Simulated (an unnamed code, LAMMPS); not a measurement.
# Molecular dynamics of glassy 96B2O3-4CaO (mol %) (117 atoms), part 2 of 2

Wanted: a short trajectory of glassy 96B2O3-4CaO (mol %) (117 atoms) with its pair distributions.

unnamed code; Kohn-Sham DFT, PBEsol, PAW (set soft_2), plane waves.

The cell: 46 B, 1 Ca and 70 O. The quench rate of 1000 K/ps is orders of magnitude faster than experiment. The network of bonds at the start is that of the classical potential that made the cell. Sampling is at Γ alone, for a cell whose shortest periodic width is 11 Å.

So far, density (g/cm³): step 5 (structure statistics late in the run) 2.00.

## (6) Single point at the last frame

The last frame is solved once more, with the analyses that the dynamics left out.

Contents of input.yaml:

```yaml
crystal:
  lattice:
    - [11.13139, 0.0, 0.0]
    - [0.0, 11.13139, 0.0]
    - [0.0, 0.0, 11.13139]
  atoms:
    - { symbol: B, position: [0.36069, 0.06105, 0.80289] }
    - { symbol: B, position: [0.02433, 0.08985, 0.66994] }
    - { symbol: B, position: [0.22283, 0.28911, 0.53795] }
    - { symbol: B, position: [0.83268, 0.34752, 0.71436] }
    - { symbol: B, position: [0.5043, 0.17536, 0.25086] }
    - { symbol: B, position: [0.28595, 0.24227, 0.23177] }
    - { symbol: B, position: [0.28101, 0.43793, 0.69649] }
    - { symbol: B, position: [0.62951, 0.55235, 0.55379] }
    - { symbol: B, position: [0.72735, 0.43149, 0.89414] }
    - { symbol: B, position: [0.61651, 0.59957, 0.79015] }
    - { symbol: B, position: [0.24948, 0.72163, 0.51835] }
    - { symbol: B, position: [0.63093, 0.86791, 0.35206] }
    - { symbol: B, position: [0.52207, 0.98438, 0.4814] }
    - { symbol: B, position: [0.38217, 0.89033, 0.62453] }
    - { symbol: B, position: [0.91689, 0.8051, 0.9967] }
    - { symbol: B, position: [0.99592, 0.16764, 0.05262] }
    - { symbol: B, position: [0.51903, 0.1805, 0.92706] }
    - { symbol: B, position: [0.70462, 0.88669, 0.02693] }
    - { symbol: B, position: [0.56906, 0.54141, 0.22673] }
    - { symbol: B, position: [0.06956, 0.84515, 0.28032] }
    - { symbol: B, position: [0.0088, 0.68876, 0.51659] }
    - { symbol: B, position: [0.14722, 0.07949, 0.89164] }
    - { symbol: B, position: [0.18837, 0.45453, 0.21552] }
    - { symbol: B, position: [0.94632, 0.52335, 0.65873] }
    - { symbol: B, position: [0.55519, 0.82729, 0.84849] }
    - { symbol: B, position: [0.33455, 0.11176, 0.47698] }
    - { symbol: B, position: [0.43473, 0.80991, 0.22207] }
    - { symbol: B, position: [0.95363, 0.46204, 0.24567] }
    - { symbol: B, position: [0.70821, 0.16453, 0.34389] }
    - { symbol: B, position: [0.36171, 0.81523, 0.0071] }
    - { symbol: B, position: [0.19314, 0.04428, 0.30629] }
    - { symbol: B, position: [0.13996, 0.85949, 0.99741] }
    - { symbol: B, position: [0.58494, 0.0613, 0.11032] }
    - { symbol: B, position: [0.42843, 0.59151, 0.42029] }
    - { symbol: B, position: [0.75789, 0.53546, 0.36054] }
    - { symbol: B, position: [0.23157, 0.68387, 0.21644] }
    - { symbol: B, position: [0.68534, 0.97307, 0.71771] }
    - { symbol: B, position: [0.91379, 0.14214, 0.26901] }
    - { symbol: B, position: [0.91548, 0.90946, 0.7076] }
    - { symbol: B, position: [0.86993, 0.80872, 0.37779] }
    - { symbol: B, position: [0.86063, 0.33342, 0.05855] }
    - { symbol: B, position: [0.41324, 0.36848, 0.84594] }
    - { symbol: B, position: [0.9124, 0.7037, 0.79718] }
    - { symbol: B, position: [0.74092, 0.16918, 0.57902] }
    - { symbol: B, position: [0.05104, 0.19678, 0.47228] }
    - { symbol: B, position: [0.52478, 0.49083, 0.98759] }
    - { symbol: Ca, position: [0.24061, 0.72322, 0.78076] }
    - { symbol: O, position: [0.01077, 0.57689, 0.56514] }
    - { symbol: O, position: [0.23316, 0.77654, 0.02188] }
    - { symbol: O, position: [0.99057, 0.15692, 0.37125] }
    - { symbol: O, position: [0.12984, 0.28446, 0.44356] }
    - { symbol: O, position: [0.46207, 0.09404, 0.48847] }
    - { symbol: O, position: [0.81521, 0.8419, 0.05835] }
    - { symbol: O, position: [0.07701, 0.09473, 0.77817] }
    - { symbol: O, position: [0.40334, 0.81537, 0.89123] }
    - { symbol: O, position: [0.52373, 0.50726, 0.10337] }
    - { symbol: O, position: [0.29649, 0.79222, 0.60601] }
    - { symbol: O, position: [0.60454, 0.20353, 0.31242] }
    - { symbol: O, position: [0.63696, 0.53175, 0.90485] }
    - { symbol: O, position: [0.75191, 0.16561, 0.46426] }
    - { symbol: O, position: [0.74258, 0.80221, 0.34865] }
    - { symbol: O, position: [0.34153, 0.33923, 0.75199] }
    - { symbol: O, position: [0.68953, 0.54979, 0.25708] }
    - { symbol: O, position: [0.95284, 0.86989, 0.31005] }
    - { symbol: O, position: [0.90356, 0.23419, 0.00819] }
    - { symbol: O, position: [0.66729, 0.0763, 0.63959] }
    - { symbol: O, position: [0.14337, 0.94731, 0.25597] }
    - { symbol: O, position: [0.27273, 0.11948, 0.87012] }
    - { symbol: O, position: [0.32508, 0.65708, 0.43541] }
    - { symbol: O, position: [0.79591, 0.16595, 0.26564] }
    - { symbol: O, position: [0.22466, 0.39694, 0.59653] }
    - { symbol: O, position: [0.24409, 0.35175, 0.20119] }
    - { symbol: O, position: [0.60316, 0.15583, 0.02122] }
    - { symbol: O, position: [0.62192, 0.83601, 0.95132] }
    - { symbol: O, position: [0.03401, 0.173, 0.58567] }
    - { symbol: O, position: [0.80392, 0.94132, 0.75845] }
    - { symbol: O, position: [0.40526, 0.24287, 0.24523] }
    - { symbol: O, position: [0.25473, 0.04069, 0.41084] }
    [... 33 atom lines left out ...]
    - { symbol: O, position: [0.91276, 0.74689, 0.47189] }
    - { symbol: O, position: [0.76243, 0.3947, 0.9994] }
    - { symbol: O, position: [0.91629, 0.38909, 0.15686] }
    - { symbol: O, position: [0.11516, 0.7302, 0.27118] }
    - { symbol: O, position: [0.49627, 0.29482, 0.89306] }
    - { symbol: O, position: [0.92339, 0.40451, 0.65452] }
kpoints:
  mp_grid: { grid: [1, 1, 1] }
hamiltonian:
  xc: pbesol
scf:
  occupations: { method: fixed }
output:
  forces: true
  stress: true
  populations: intrinsic
  dos:
    method: { smearing: { sigma: 0.15 } }
    de: 0.1
    projected: { site_lists: { B: [B], Ca: [Ca], O: [O] } }
  eigenvalues: true
  write_density: true
  write_potential: true
  volumetric_format: npy
```

Run with:

```bash
$ dft run input.yaml --threads 4 --pin off --max-ram 8192MiB --backend cpu --events-out ev --progress --plain --runs-dir out
```

Wall time 28 s (4 threads of Arm Neoverse V1, shared host); peak memory 1.8 GiB; 1.8 min of CPU time.

The program notes that the exchange-correlation potential is rough where the density is thin.

Numbers from this run:

```
free energy                                      : -48157.5150 eV
free energy per atom                             : -411.6027 eV/atom
SCF cycles                                       : 10
pressure                                         : -1.553 GPa
r.m.s. force component                           : 1.491 eV/Å
longest force                                    : 6.651 eV/Å
Fermi energy                                     : 2.158 eV
gap (highest filled to lowest empty level) : 3.499 eV
```

Neighbours are counted within 1.83 Å (O-B), 2.83 Å (O-Ca), the cutoffs taken from the dynamics.

Length of the force by element and coordination:

```
element  coordination  atoms  mean length of the force (eV/Å)  spread  least  most
      B           all     46                             2.69    1.17  0.720  5.54
      B             3     44                             2.76    1.14  0.902  5.54
      B             4      2                             1.11   0.387  0.720  1.49
     Ca           all      1                             1.95       0   1.95  1.95
      O           all     70                             2.10    1.01  0.240  6.65
      O             2     66                             2.10    1.03  0.240  6.65
      O             3      4                             2.20   0.543   1.50  3.02
```

Intrinsic-atomic-orbital charges by element and coordination:

```
element  coordination  atoms  mean charge (e)  spread   least    most
      B           all     46            0.624  0.0256   0.529   0.671
      B             3     44            0.626  0.0243   0.529   0.671
      B             4      2            0.579  0.0023   0.577   0.581
     Ca           all      1             1.84       0    1.84    1.84
      O           all     70           -0.436  0.0703  -0.937  -0.350
      O             2     66           -0.433  0.0676  -0.937  -0.350
      O             3      4           -0.495  0.0859  -0.575  -0.353
```

Density of states as counts of states in windows of 1 eV (from the Fermi level), total and the larger projections:

```
from (eV)  to (eV)  total   O p   B p
      -14      -12    0.0   0.0   0.0
      -12      -11    4.1   3.0   0.3
      -11      -10   17.4  12.6   1.3
      -10       -9   27.5  19.3   3.6
       -9       -8   35.9  24.6   7.9
       -8       -7   34.6  23.5   9.2
       -7       -6   24.2  16.6   6.5
       -6       -5   33.1  23.4   8.0
       -5       -4   46.1  35.5   7.9
       -4       -3   54.4  47.0   4.8
       -3       -2   72.0  66.9   2.8
       -2       -1   52.0  49.4   1.3
       -1        0   17.6  16.8   0.4
        0        1    1.0   1.0   0.0
        1        3    0.0   0.0   0.0
        3        4    5.7   0.8   3.4
        4        5   17.3   2.8  10.9
```

With fixed occupations the program's Fermi level is the highest filled level; weight inside the gap is the broadening of levels at its edges.

Between -26 and -14 eV lie 146 more states.

The levels nearest the highest filled one (over half full), pooled over k-points and spins:

```
level less the highest filled one (eV)  occupation
                                -0.846           2
                                -0.763           2
                                -0.625           2
                                -0.498           2
                                -0.213           2
                                     0           2
                                  3.50           0
                                  3.79           0
                                  3.97           0
                                  4.08           0
                                  4.44           0
                                  4.54           0
```

Valence density in the bc plane at fractional x = 0.232, with atoms of B and Ca and O within 0.2 Å of it. It is the smooth field of the valence electrons, not physical close to the nuclei.

Values in e/Å³, 13 rows by 16 columns, each cell a mean:
```
0.2 0.3 0.3 0.1 0.0 0.0 0.0 0.0 0.0 0.0 0.0 0.3 1.3 0.5 0.3 0.5
0.3 1.8 1.9 0.2 0.0 0.0 0.0 0.0 0.0 0.0 0.1 0.5 0.3 0.1 0.1 0.2
0.1 0.5 0.5 0.1 0.0 0.1 0.1 0.1 0.7 0.7 1.0 4.8 2.6 0.1 0.0 0.0
0.0 0.0 0.0 0.0 0.0 0.1 0.3 0.5 1.7 1.7 0.6 2.2 1.1 0.1 0.0 0.1
0.0 0.0 0.1 0.2 0.1 0.8 3.0 1.0 0.2 0.2 0.1 0.2 0.6 0.4 0.1 0.0
0.0 0.1 0.4 0.9 0.6 1.7 4.3 1.1 0.1 0.0 0.1 0.4 0.8 0.4 0.0 0.0
0.5 0.4 0.2 0.4 0.5 0.4 0.2 0.1 0.0 0.1 0.3 0.5 0.4 0.1 0.0 0.1
3.9 2.3 0.2 0.1 0.1 0.1 0.0 0.0 0.0 0.1 0.2 0.2 0.1 0.0 0.0 0.4
1.3 0.9 0.3 0.1 0.1 0.1 0.0 0.0 0.0 0.0 0.1 0.1 0.1 0.0 0.1 0.3
0.4 1.3 3.9 1.5 0.6 1.7 1.1 0.4 0.6 0.9 0.5 0.5 0.3 0.1 0.1 0.3
0.1 0.6 2.2 0.8 0.8 4.4 2.6 0.6 2.7 4.8 1.1 0.4 0.2 0.1 0.1 0.1
0.0 0.0 0.1 0.0 0.1 0.3 0.2 0.1 0.4 0.7 0.2 0.2 0.7 0.3 0.0 0.0
0.0 0.0 0.0 0.0 0.0 0.0 0.0 0.0 0.0 0.0 0.1 1.1 5.6 1.8 0.2 0.1
```
Columns run along b (11.1 Å), rows up along c (11.1 Å). Atoms in or near the plane, at fractional coordinates: B at (0.29, 0.54), B at (0.72, 0.52), B at (0.68, 0.22), Ca at (0.72, 0.78), O at (0.78, 0.02), O at (0.40, 0.60), O at (0.35, 0.20), O at (0.57, 0.18).

Electrostatic potential energy in the bc plane at fractional x = 0.232, with atoms of B and Ca and O within 0.2 Å of it. With pseudopotentials it is smooth inside the atoms' cores, unlike the true potential.

Ten even steps from '_' (-43 eV) to '@' (10 eV), each cell a mean:
```
@@@@@@@@@@@@@@@@@@@@@@@@@@@@@@@@@@@@@@@@@@@@%%++==**%%%%@@@@@@
@@@@%%%%%%@@@@@@@@@@@@@@@@@@@@@@@@@@@@@@@@@@@@@@%%@@@@@@@@@@@@
@@%%**----%%@@@@@@@@@@@@@@@@@@@@@@@@@@@@%%%%%%%%%%%%@@@@@@@@@@
@@@@##====%%@@@@@@@@@@@@@@@@@@@@@@@@@@%%##==--==**%%%%@@@@@@@@
@@@@@@%%@@@@@@@@@@@@@@@@@@@@@@@@@@%%%%%%++______--##%%@@@@@@@@
@@@@@@@@@@@@@@@@@@@@@@@@%%%%%%%%++--++##++______::##%%@@@@@@@@
@@@@@@@@@@@@@@@@@@@@@@%%##==++##==--++%%##==::--**%%%%@@@@@@@@
@@@@@@@@@@@@@@@@@@@@@@%%**==++##%%%%@@@@%%%%####%%%%@@@@@@@@@@
@@@@@@@@@@@@@@@@@@%%%%==::--##%%@@@@@@@@@@%%%%%%%%%%@@@@@@@@@@
@@@@@@@@@@@@%%##++==++..__..**@@@@@@@@@@%%########%%@@@@@@@@@@
@@@@@@@@@@%%##++____::--::++%%@@@@@@@@@@##--..::**%%@@@@@@@@@@
@@@@@@@@@@%%%%++..__--##%%@@@@@@@@@@@@%%##..____++%%@@@@@@@@@@
%%**##%%@@@@@@%%##**##%%@@@@@@@@@@@@@@@@%%++--==##%%@@@@@@@@@@
::__::##@@@@@@@@@@@@@@@@@@@@@@@@@@@@@@@@@@%%%%%%@@@@@@@@@@@@%%
::__::##@@@@@@@@@@@@@@@@@@@@@@@@@@@@@@@@@@@@@@@@@@@@@@@@@@@@%%
++--++##%%@@@@@@@@@@@@@@@@@@@@@@@@@@@@@@@@@@@@@@@@@@@@@@@@@@%%
==..--**####%%%%%%@@@@@@@@%%%%%%@@@@@@@@%%%%%%@@@@@@@@@@@@@@%%
**++**==....++****##****####**##%%%%%%##==::==##@@@@@@@@@@@@%%
@@%%%%==____==++++==____::--::++==::::==______**%%@@@@@@@@@@@@
@@@@@@%%****######++..__--++++**::____----..--##@@@@@@@@@@@@@@
@@@@@@@@@@@@@@@@@@@@####%%%%%%%%##====##%%##%%%%@@@@@@@@@@@@@@
@@@@@@@@@@@@@@@@@@@@@@@@@@@@@@@@@@@@@@@@@@@@@@%%%%%%@@@@@@@@@@
@@@@@@@@@@@@@@@@@@@@@@@@@@@@@@@@@@@@@@@@@@@@##--..--%%@@@@@@@@
@@@@@@@@@@@@@@@@@@@@@@@@@@@@@@@@@@@@@@@@@@@@**..__..##%%@@@@@@
```
Columns run along b (11.1 Å; values clipped at the 3rd and 97th percentile), rows up along c (11.1 Å). Atoms in or near the plane, at fractional coordinates: B at (0.29, 0.54), B at (0.72, 0.52), B at (0.68, 0.22), Ca at (0.72, 0.78), O at (0.78, 0.02), O at (0.40, 0.60), O at (0.35, 0.20), O at (0.57, 0.18).

Mean intrinsic-atomic-orbital charges: B +0.62, Ca +1.84, O -0.44 e. The largest share in the top eV of filled states is O p (96 % of the projected weight), and in the lowest eV of empty states B p (64 % of the projected weight).

The surroundings of B25, which has 4 bonded neighbours where the commonest count for B is 3, nearest first, numbered as they follow in the input and with coordinates relative to it.

```
atom      x      y      z  distance (Å)  bonds  intrinsic-atomic-orbital charge (e)     Fx     Fy  Fz (eV/Å)
 B25   0.00   0.00   0.00          0.00      4                                 0.58  -0.01  -0.49      -0.53
 O74   0.74   0.10   1.14          1.37      2                                -0.43   1.57   0.65       0.95
 O80   0.22   1.00  -1.04          1.46      2                                -0.45   2.61   0.26       0.01
O108   0.17  -1.32  -0.60          1.46      2                                -0.42  -0.19  -0.74      -0.21
 O55  -1.69  -0.13   0.48          1.76      3                                -0.58   0.95  -0.03       1.16
 B37   1.45   1.62  -1.46          2.62      3                                 0.61  -1.17   1.39      -0.08
 B18   1.66   0.66   1.99          2.67      3                                 0.62  -1.42  -0.75       0.85
 B10   0.68  -2.53  -0.65          2.70      3                                 0.62  -0.88   0.87      -1.04
 B30  -2.15  -0.13   1.77          2.79      3                                 0.62  -0.45   0.96       1.02
 O92  -0.98   2.91   0.13          3.07      2                                -0.43   2.48   0.64       0.69
```

The column of bonds counts only the pairs O-B within 1.83 Å, O-Ca within 2.83 Å; other neighbours, such as metal atoms beside each other in a compound, aren't counted, and periodic images can show an atom twice.

## (7) Results

```
mean temperature, second half                                : 906 K
temperature swing, second half                               : 55.81 K
mean pressure, second half                                   : -1.128 GPa
slope of the conserved energy against time, by least squares : 0.1174 meV/atom/ps
free energy per atom                                         : -411.6027 eV/atom
pressure                                                     : -1.553 GPa
r.m.s. force component                                       : 1.491 eV/Å
gap (highest filled to lowest empty level)             : 3.499 eV
wall time of the 3 DFT runs                                  : 42 min
```

**Reading.** Over the second half of 264 fs the temperature averages 906 K, falling from about 966 to 869 K (means over the first and last quarter of that half). The conserved energy stays within 0.36 meV/atom, peak to peak. The count of bonds goes from 148 in the first frame to 144 in the last, by one set of cutoffs: 5 pairs passed out of them and 1 came within. The run spans 0.26 ps, too short for its means to be equilibrium values. Counting bonds as in the table, 96 % of B atoms have 3, all Ca atoms have 4 and 94 % of O atoms have 2 bonded neighbours. 97 % of the oxygens bridge two formers (B) and 1 % are non-bridging; 1 % join three. The highest filled and lowest empty levels differ by 3.50 eV (at Γ alone); a semilocal functional tends to put such gaps too low. In a disordered cell it changes from sample to sample, and tail or defect levels can set it.

What to keep in mind: The network of bonds at the start is that of the classical potential that made the cell; in DFT 5 of its 148 bonded pairs passed out of the cutoffs and 1 came within them. The stress is far from hydrostatic: its diagonal is -4.6, 0.3, -0.4 GPa, compression counted positive. The pressure of -1.6 GPa is that of one thermal frame at a volume set beforehand, without the kinetic term.

[Logs are printed without paths, hosts, clocks, repeated set-up lines and the standing remarks that a program may print on its own settings, such as how far it seeks lower states.]

[Hosts, paths, dates, database ids (printed as entryN), source tags and the programs' standing remarks are cut or masked in the printed files.]
